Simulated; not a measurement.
Records of electronic-structure calculations.

```
Lattice dynamics of (SrO)2(KF)2 [001] superlattice, started as rocksalt type
1.0
     2.53875    2.53875    0.00000
    -2.53875    2.53875    0.00000
     0.00000    0.00000   10.30640
F K O Sr
2 2 2 2
Direct
  0.50000 0.50000 0.49338
  0.00000 0.00000 0.75662
  0.00000 0.00000 0.50003
  0.50000 0.50000 0.74997
  0.50000 0.50000 0.00815
  0.00000 0.00000 0.24185
  0.00000 0.00000 0.00360
  0.50000 0.50000 0.24640
# method: DFT LDA, scalar-relativistic, plane waves, PAW
# program: unnamed code
# settings of one run: cutoff 420 eV, 8×8×2 k-mesh, fixed occupations
# cost: 4 runs, 2.8 min in all on 8 threads of Arm Neoverse V2, shared host (the runs of this entry)
# notes: The structure was built from a prototype and need not be the compound’s stable phase. The starting cell was built on a prototype and not taken from a measurement, so the phase need not exist. With the macroscopic field of the longitudinal modes the top of the zone-centre spectrum lies at 449 cm⁻¹, against 386 cm⁻¹ without it. These are harmonic frequencies at zero temperature: anharmonic shifts, linewidths and thermal expansion are left out.
# space group after relaxation (within 0.01 Å): P4/nmm
# volume per atom: 16.6 Å³
# gap on the k-mesh: 3.38 eV
# highest optical mode at the zone centre (no LO-TO term): 386 cm⁻¹
# top of the zone-centre spectrum with the field: 449 cm⁻¹
# lowest optical zone-centre mode: 75.2 cm⁻¹
# mean high-frequency dielectric constant: 2.93
# mean static dielectric constant: 11.1
# largest Born charge (third of the trace): 2.28 e
# imaginary modes at Γ (the only wavevector solved): none
```

[Logs are printed without paths, hosts, clocks, repeated set-up lines and the standing remarks that a program may print on its own settings, such as how far it seeks lower states.]

[Hosts, paths, dates, database ids (printed as entryN), source tags and the programs' standing remarks are cut or masked in the printed files.]
